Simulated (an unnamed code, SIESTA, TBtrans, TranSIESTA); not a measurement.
# Green-function transport: 2 layers of CaO(001) between Li(100) leads (relaxed at zero bias, lead layers held), part 2 of 3

A study of how the conductance of 2 layers of CaO(001) between Li(100) leads (relaxed at zero bias, lead layers held) changes with the level of theory. The current runs along the third cell vector; the first and last atoms are layers of the leads.

SIESTA 5.4.2, the unnamed code, TranSIESTA 5.4.2 and TBtrans 5.4.2; PBE, numerical atomic orbitals (DZP), PseudoDojo norm-conserving files converted to PSML; other levels are named step by step (the session's first sound run).

So far, transmission at the Fermi level: step 3 (the same cell by plane waves) 0.0755.

## (6) Transmission at zero bias, case PBE, DZP

This step: PBE, numerical atomic orbitals (DZP), PseudoDojo norm-conserving files converted to PSML; open system by non-equilibrium Green functions (TBtrans 5.4.2).

With the Hamiltonian fixed, the transmission follows on an energy grid along the real axis; no further self-consistency is needed.

File TBT.fdf:

```
TS.Voltage 0 eV
%block TBT.k
  14 0 0 0.0
  0 14 0 0.0
  0 0 1 0.0
%endblock TBT.k
%block TBT.Contour.line
  from -1.02 eV to 1.02 eV
  delta 0.04 eV
  method mid-rule
%endblock TBT.Contour.line
TBT.T.Bulk true
TBT.DOS.Gf true
TBT.T.Eig 0
TBT.Elecs.Eta 0.0001 eV
%include DEV.fdf
```

The run is started by

```
$ OMP_NUM_THREADS=1 mpirun -n 4 tbtrans TBT.fdf > dzp.tbt0.out
```

Hardware: 4 MPI ranks of Arm Neoverse V2, shared host.

This step gave:

```
transmission at the Fermi level : 0.02356
open channels of the lead       : 1.229
conductance                     : 0.02356 G₀
conductance per area            : 1.54e13 S/m²
thermopower                     : -5.091 μV/K
```

One spin. The transmission by energy, zero at the Fermi level:

energy (eV), transmission and a bar from the least value:
```
   -1.000     0.0139 
   -0.960     0.0141 
   -0.880     0.0145 #
   -0.840     0.0146 #
   -0.800     0.0148 #
   -0.720     0.0153 #
   -0.680     0.0156 ##
   -0.640     0.0159 ##
   -0.560     0.0165 ###
   -0.520     0.0169 ###
   -0.440     0.0176 ####
   -0.400     0.0181 ####
   -0.360     0.0185 ####
   -0.280     0.0194 #####
   -0.240     0.0200 ######
   -0.200     0.0205 ######
   -0.120     0.0217 ########
   -0.080     0.0223 ########
   -0.040     0.0229 #########
    0.000     0.0236 #########
    0.040     0.0242 ##########
    0.080     0.0249 ###########
    0.120     0.0256 ###########
    0.200     0.0271 #############
    0.240     0.0279 ##############
    0.280     0.0287 ###############
    0.360     0.0305 ################
    0.400     0.0314 #################
    0.440     0.0320 ##################
    0.520     0.0336 ###################
    0.560     0.0345 ####################
    0.640     0.0363 ######################
    0.680     0.0372 #######################
    0.720     0.0382 ########################
    0.800     0.0404 ##########################
    0.840     0.0443 ##############################
    0.880     0.0434 #############################
    0.960     0.0434 #############################
    1.000     0.0444 ##############################
```

At the mean Fermi level; k in fractions of b1, b2. Transmission by k, the first 40 of 100 rows:

| k1 | k2 | weight | t |
| --- | --- | --- | --- |
| -0.4286 | 0 | 0.0102 | 0.001382 |
| -0.3571 | 0 | 0.0102 | 0.001093 |
| -0.2857 | 0 | 0.0102 | 0.009958 |
| -0.2143 | 0 | 0.0102 | 0.03888 |
| -0.1429 | 0 | 0.0102 | 0.1087 |
| -0.07143 | 0 | 0.0102 | 0.2177 |
| 0 | 0 | 0.005102 | 0.2781 |
| 0.5 | 0 | 0.005102 | 3.47e-5 |
| -0.4286 | 0.07143 | 0.0102 | 0.001472 |
| -0.3571 | 0.07143 | 0.0102 | 0.001154 |
| -0.2857 | 0.07143 | 0.0102 | 0.009628 |
| -0.2143 | 0.07143 | 0.0102 | 0.03523 |
| -0.1429 | 0.07143 | 0.0102 | 0.09131 |
| -0.07143 | 0.07143 | 0.0102 | 0.1729 |
| 0 | 0.07143 | 0.0102 | 0.2177 |
| 0.07143 | 0.07143 | 0.0102 | 0.1729 |
| 0.1429 | 0.07143 | 0.0102 | 0.09131 |
| 0.2143 | 0.07143 | 0.0102 | 0.03523 |
| 0.2857 | 0.07143 | 0.0102 | 0.009628 |
| 0.3571 | 0.07143 | 0.0102 | 0.001154 |
| 0.4286 | 0.07143 | 0.0102 | 0.001472 |
| 0.5 | 0.07143 | 0.0102 | 1.55e-5 |
| -0.4286 | 0.1429 | 0.0102 | 0.001547 |
| -0.3571 | 0.1429 | 0.0102 | 0.001499 |
| -0.2857 | 0.1429 | 0.0102 | 0.00888 |
| -0.2143 | 0.1429 | 0.0102 | 0.02644 |
| -0.1429 | 0.1429 | 0.0102 | 0.05631 |
| -0.07143 | 0.1429 | 0.0102 | 0.09131 |
| 0 | 0.1429 | 0.0102 | 0.1087 |
| 0.07143 | 0.1429 | 0.0102 | 0.09131 |
| 0.1429 | 0.1429 | 0.0102 | 0.05631 |
| 0.2143 | 0.1429 | 0.0102 | 0.02644 |
| 0.2857 | 0.1429 | 0.0102 | 0.00888 |
| 0.3571 | 0.1429 | 0.0102 | 0.001499 |
| 0.4286 | 0.1429 | 0.0102 | 0.001547 |
| 0.5 | 0.1429 | 0.0102 | 3.04e-4 |
| -0.4286 | 0.2143 | 0.0102 | 0.001592 |
| -0.3571 | 0.2143 | 0.0102 | 0.00281 |
| -0.2857 | 0.2143 | 0.0102 | 0.007638 |
| -0.2143 | 0.2143 | 0.0102 | 0.01612 |

Mulliken DOS an atom, one spin over height of the atomic layer and energy from the Fermi level.

Ten even steps from '_' (0.015 states/eV) to '@' (0.279 states/eV), each cell a mean:
```
**##____##**
%%@@____@@%%
%%@@____@@%%
##%%____%%##
##%%____%%##
##%%____%%##
%%@@____@@%%
@@@@____@@@@
@@@@____@@@@
@@%%____%%@@
%%##____##%%
%%##____##%%
%%**____**%%
##**____**##
##++____++##
**++____++**
**==____==**
**==____==**
**==____==**
**--____--**
**--____--**
++--____--++
```
Columns: height of the atomic layer (Å) from 7.69 to 17.7 (not evenly spaced); rows upwards: energy from the Fermi level (eV) from -1 to 1.

One spin. The open channels of the lead by energy, zero at the Fermi level:

energy (eV), open channels of the lead and a bar from the least value:
```
   -1.000       0.90 
   -0.920       0.90 
   -0.800       0.94 ###
   -0.720       0.98 ######
   -0.600       0.98 ######
   -0.520       1.03 #########
   -0.440       1.03 #########
   -0.320       1.09 ##############
   -0.240       1.15 ##################
   -0.160       1.19 #####################
   -0.040       1.23 ########################
    0.000       1.23 ########################
    0.040       1.23 ########################
    0.160       1.27 ###########################
    0.240       1.31 ##############################
    0.320       1.30 #############################
    0.440       1.28 ############################
    0.520       1.22 #######################
    0.600       1.26 ##########################
    0.720       1.18 ####################
    0.800       1.24 #########################
    0.920       1.12 ################
    1.000       1.04 ##########
```

One spin; device region. Table of density of states, device by energy, zero at the Fermi level; read off at these points:

| energy (eV) | density of states, device (states/eV) |
| --- | --- |
| -1.000 | 0.677 |
| -0.920 | 0.692 |
| -0.800 | 0.716 |
| -0.720 | 0.746 |
| -0.600 | 0.771 |
| -0.520 | 0.784 |
| -0.440 | 0.801 |
| -0.320 | 0.844 |
| -0.240 | 0.889 |
| -0.160 | 0.940 |
| -0.040 | 1.01 |
| 0.000 | 1.03 |
| 0.040 | 1.03 |
| 0.160 | 1.09 |
| 0.240 | 1.15 |
| 0.320 | 1.15 |
| 0.440 | 1.10 |
| 0.520 | 0.968 |
| 0.600 | 1.02 |
| 0.640 | 1.02 |
| 0.720 | 0.985 |
| 0.800 | 1.07 |
| 0.840 | 1.26 |
| 0.920 | 0.903 |
| 1.000 | 0.866 |

The conductance is 0.0236 G0. The thermopower is negative, since T(E) rises through the Fermi level. By hand: With G0 = 2e²/h = 77.48 µS, G = 0.0236 × 77.48 µS = 1.83 µS, a resistance of 548 kΩ a cell. Mott's formula S = −(π²k²T/3e) d ln T/dE has the factor 7.33 µV/K × eV at 300 K; T(−0.05 eV) = 0.02275 and T(+0.05 eV) = 0.02438 give a slope of 0.694 per eV and S ≈ -5.09 µV/K, against -5.09 from the full integral. Per area that is a resistance of 0.0648 Ω µm². The largest transmission lies at normal incidence, 0.28.

## (7) Self-consistent junction, 0 V, case basis SZ

This step: PBE, numerical atomic orbitals (SZ), PseudoDojo norm-conserving files converted to PSML; open system by non-equilibrium Green functions (TranSIESTA 5.4.2).

Changed here: basis SZ. A smaller basis is cheaper as a rule and a larger one more complete; the conductance shows what that is worth. The electrode was run again at this level first.

File DEV.fdf:

```
SystemLabel DEV
NumberOfAtoms 16
NumberOfSpecies 3
%block ChemicalSpeciesLabel
  1 3 Li
  2 8 O
  3 20 Ca
%endblock ChemicalSpeciesLabel
LatticeConstant 1.0 Ang
%block LatticeVectors
  3.440000 0.000000 0.000000
  0.000000 3.440000 0.000000
  0.000000 0.000000 25.340000
%endblock LatticeVectors
AtomicCoordinatesFormat Ang
%block AtomicCoordinatesAndAtomicSpecies
  0.000000 0.000000 0.860000 1
  1.720000 1.720000 2.580000 1
  0.000000 0.000000 4.300000 1
  1.720000 1.720000 6.020000 1
  -0.000000 0.000000 7.689416 1
  1.720000 1.720000 9.483070 1
  1.720000 1.720000 11.445445 2
  0.000000 0.000000 11.416645 3
  -0.000000 0.000000 13.894557 2
  1.720000 1.720000 13.923353 3
  -0.000000 0.000000 15.856931 1
  1.720000 1.720000 17.650584 1
  0.000000 0.000000 19.320000 1
  1.720000 1.720000 21.040000 1
  0.000000 0.000000 22.760000 1
  1.720000 1.720000 24.480000 1
%endblock AtomicCoordinatesAndAtomicSpecies
XC.Functional GGA
XC.Authors PBE
PAO.BasisSize SZ
PAO.EnergyShift 0.01 Ry
PAO.SplitNorm 0.15
Mesh.Cutoff 300 Ry
ElectronicTemperature 300 K
Spin non-polarized
MaxSCFIterations 200
SCF.MustConverge true
SCF.DM.Tolerance 0.002
SCF.H.Tolerance 0.03 eV
TS.SCF.DM.Tolerance 0.0001
TS.SCF.H.Tolerance 2.205e-04 Ry
SCF.Mixer.Method Pulay
SCF.Mixer.Weight 0.05
SCF.Mixer.History 10
WriteMullikenPop 1
PAO.Polarization.NonPerturbative true
%block kgrid.MonkhorstPack
  8 0 0 0.0
  0 8 0 0.0
  0 0 2 0.0
%endblock kgrid.MonkhorstPack
%block TS.Elecs
  Left
  Right
%endblock TS.Elecs
%block TS.Elec.Left
  HS ELEC.TSHS
  DM-init bulk
  chemical-potential Left
  semi-inf-direction -A3
  electrode-position 1
  bulk true
  Eta 0.0001 eV
  Out-of-core true
  tbt.Out-of-core false
%endblock TS.Elec.Left
%block TS.Elec.Right
  HS ELEC.TSHS
  DM-init bulk
  chemical-potential Right
  semi-inf-direction +A3
  electrode-position end -1
  bulk true
  Eta 0.0001 eV
  Out-of-core true
  tbt.Out-of-core false
%endblock TS.Elec.Right
%block TS.ChemPots
  Left
  Right
%endblock TS.ChemPots
%block TS.ChemPot.Left
  mu V/2
  contour.eq
    begin
      C-Left
      T-Left
    end
%endblock TS.ChemPot.Left
%block TS.Contour.C-Left
  part circle
  from -70.0 eV + V/2 to -10 kT + V/2
  points 40
  method g-legendre
%endblock TS.Contour.C-Left
%block TS.Contour.T-Left
  part tail
  from prev to inf
  points 10
  method g-fermi
%endblock TS.Contour.T-Left
%block TS.ChemPot.Right
  mu -V/2
  contour.eq
    begin
      C-Right
      T-Right
    end
%endblock TS.ChemPot.Right
%block TS.Contour.C-Right
  part circle
  from -70.0 eV - V/2 to -10 kT - V/2
  points 40
  method g-legendre
%endblock TS.Contour.C-Right
%block TS.Contour.T-Right
  part tail
  from prev to inf
  points 10
  method g-fermi
%endblock TS.Contour.T-Right
TS.Elecs.Neglect.Principal true
TS.Contours.Eq.Pole 2.5 eV
%block TS.Contours.nEq
  neq
%endblock TS.Contours.nEq
%block TS.Contour.nEq.neq
  part line
  from -|V|/2 - 5 kT to |V|/2 + 5 kT
  delta 0.02 eV
  method mid-rule
%endblock TS.Contour.nEq.neq
Diag.ParallelOverK true
SaveElectrostaticPotential true
DM.UseSaveDM true
SolutionMethod transiesta
TS.Voltage 0 eV
TS.SCF.dQ.Converge false
TS.Contours.nEq.Eta 0.005 eV
```

The run is started by

```
$ OMP_NUM_THREADS=1 mpirun -n 4 siesta DEV.fdf > sz.scf0.out
```

The open region is not held to a fixed charge; it ends 0.018 electron under neutrality, which is small.

## (8) T(E) at 0 V, case basis SZ

This step: PBE, numerical atomic orbitals (SZ), PseudoDojo norm-conserving files converted to PSML; open system by non-equilibrium Green functions (TBtrans 5.4.2).

TBT.fdf is that of step 6.

The run is started by

```
$ OMP_NUM_THREADS=1 mpirun -n 4 tbtrans TBT.fdf > sz.tbt0.out
```

One spin. The transmission by energy, zero at the Fermi level:

| energy (eV) | transmission |
| --- | --- |
| -1.000 | 0.0522 |
| -0.920 | 0.0552 |
| -0.800 | 0.0598 |
| -0.720 | 0.0631 |
| -0.600 | 0.0675 |
| -0.520 | 0.0703 |
| -0.440 | 0.0729 |
| -0.320 | 0.0767 |
| -0.240 | 0.0784 |
| -0.160 | 0.0812 |
| -0.040 | 0.0843 |
| 0.000 | 0.0853 |
| 0.040 | 0.0883 |
| 0.160 | 0.0893 |
| 0.240 | 0.0912 |
| 0.320 | 0.0931 |
| 0.440 | 0.0957 |
| 0.520 | 0.0979 |
| 0.600 | 0.100 |
| 0.720 | 0.103 |
| 0.800 | 0.106 |
| 0.920 | 0.110 |
| 1.000 | 0.113 |

The conductance is 0.0858 G0, 3.6 times that of the case PBE, DZP. Per area that is a resistance of 0.0178 Ω µm², or 16.5 fΩ m² once the contact resistance of the lead's 1.175 channels (thermal mean) is taken off.

## (9) Self-consistent junction, 0 V, case basis TZP

This step: PBE, numerical atomic orbitals (TZP), PseudoDojo norm-conserving files converted to PSML; open system by non-equilibrium Green functions (TranSIESTA 5.4.2).

Changed here: basis TZP. A smaller basis is cheaper as a rule and a larger one more complete; the conductance shows what that is worth. The electrode was run again at this level first.

Edit DEV.fdf of step 7 so:

```diff
@@ -35,3 +35,3 @@
 XC.Authors PBE
-PAO.BasisSize SZ
+PAO.BasisSize TZP
 PAO.EnergyShift 0.01 Ry
```

The run is started by

```
$ OMP_NUM_THREADS=1 mpirun -n 4 siesta DEV.fdf > tzp.scf0.out
```

Hardware: 4 MPI ranks.

The open region is not held to a fixed charge; it ends 6.1e-4 electron under neutrality, which is small.

## (10) Transmission at zero bias, case basis TZP

This step: PBE, numerical atomic orbitals (TZP), PseudoDojo norm-conserving files converted to PSML; open system by non-equilibrium Green functions (TBtrans 5.4.2).

TBT.fdf is that of step 8.

The run is started by

```
$ OMP_NUM_THREADS=1 mpirun -n 4 tbtrans TBT.fdf > tzp.tbt0.out
```

One spin. Table of transmission by energy, zero at the Fermi level:

| energy (eV) | transmission |
| --- | --- |
| -1.000 | 0.0155 |
| -0.920 | 0.0158 |
| -0.880 | 0.0160 |
| -0.800 | 0.0164 |
| -0.720 | 0.0168 |
| -0.640 | 0.0174 |
| -0.600 | 0.0177 |
| -0.520 | 0.0184 |
| -0.440 | 0.0191 |
| -0.360 | 0.0199 |
| -0.320 | 0.0201 |
| -0.240 | 0.0213 |
| -0.160 | 0.0224 |
| -0.120 | 0.0230 |
| -0.040 | 0.0242 |
| 0.000 | 0.0248 |
| 0.040 | 0.0254 |
| 0.120 | 0.0268 |
| 0.160 | 0.0275 |
| 0.240 | 0.0290 |
| 0.320 | 0.0307 |
| 0.360 | 0.0315 |
| 0.440 | 0.0331 |
| 0.520 | 0.0347 |
| 0.600 | 0.0366 |
| 0.640 | 0.0375 |
| 0.720 | 0.0395 |
| 0.800 | 0.0416 |
| 0.840 | 0.0477 |
| 0.880 | 0.0454 |
| 0.920 | 0.0436 |
| 1.000 | 0.0457 |

The conductance is 0.0248 G0, 5.3 % over that of the case PBE, DZP. The thermopower is negative, since T(E) rises through the Fermi level. Per area that is a resistance of 0.0615 Ω µm².

## (11) The junction at zero bias, case functional LDA

This step: LDA, numerical atomic orbitals (DZP), PseudoDojo norm-conserving files converted to PSML; open system by non-equilibrium Green functions (TranSIESTA 5.4.2).

Changed here: functional LDA. The functional moves the levels of the channel against the Fermi level. The electrode was run again at this level first.

Edit DEV.fdf of step 9 so:

```diff
@@ -33,5 +33,5 @@
 %endblock AtomicCoordinatesAndAtomicSpecies
-XC.Functional GGA
-XC.Authors PBE
-PAO.BasisSize TZP
+XC.Functional LDA
+XC.Authors PW92
+PAO.BasisSize DZP
 PAO.EnergyShift 0.01 Ry
```

The run is started by

```
$ OMP_NUM_THREADS=1 mpirun -n 4 siesta DEV.fdf > lda.scf0.out
```

The open region is not held to a fixed charge; it ends 4.0e-4 electron under neutrality, which is small.

## (12) Transmission at zero bias, case functional LDA

This step: LDA, numerical atomic orbitals (DZP), PseudoDojo norm-conserving files converted to PSML; open system by non-equilibrium Green functions (TBtrans 5.4.2).

TBT.fdf is that of step 10.

The run is started by

```
$ OMP_NUM_THREADS=1 mpirun -n 4 tbtrans TBT.fdf > lda.tbt0.out
```

One spin. Table of transmission by energy, zero at the Fermi level:

energy (eV), transmission and a bar from the least value:
```
   -1.000     0.0159 
   -0.920     0.0163 
   -0.800     0.0170 #
   -0.720     0.0176 #
   -0.600     0.0188 ##
   -0.520     0.0196 ###
   -0.440     0.0207 ####
   -0.320     0.0223 #####
   -0.240     0.0236 ######
   -0.160     0.0250 #######
   -0.040     0.0273 ########
    0.000     0.0281 #########
    0.040     0.0290 ##########
    0.160     0.0317 ############
    0.240     0.0336 #############
    0.320     0.0357 ###############
    0.440     0.0387 #################
    0.520     0.0405 ##################
    0.600     0.0428 ####################
    0.720     0.0462 ######################
    0.800     0.0494 #########################
    0.880     0.0563 ##############################
    0.920     0.0514 ##########################
    1.000     0.0542 ############################
```

The conductance is 0.0282 G0, 20 % over that of the case PBE, DZP. The thermopower is negative, since T(E) rises through the Fermi level. Per area that is a resistance of 0.0542 Ω µm².

(Part 2 of 3 ends here.)

[Logs are printed without paths, hosts, clocks, repeated set-up lines and the standing remarks that a program may print on its own settings, such as how far it seeks lower states.]

[Hosts, paths, dates, database ids (printed as entryN), source tags and the programs' standing remarks are cut or masked in the printed files.]
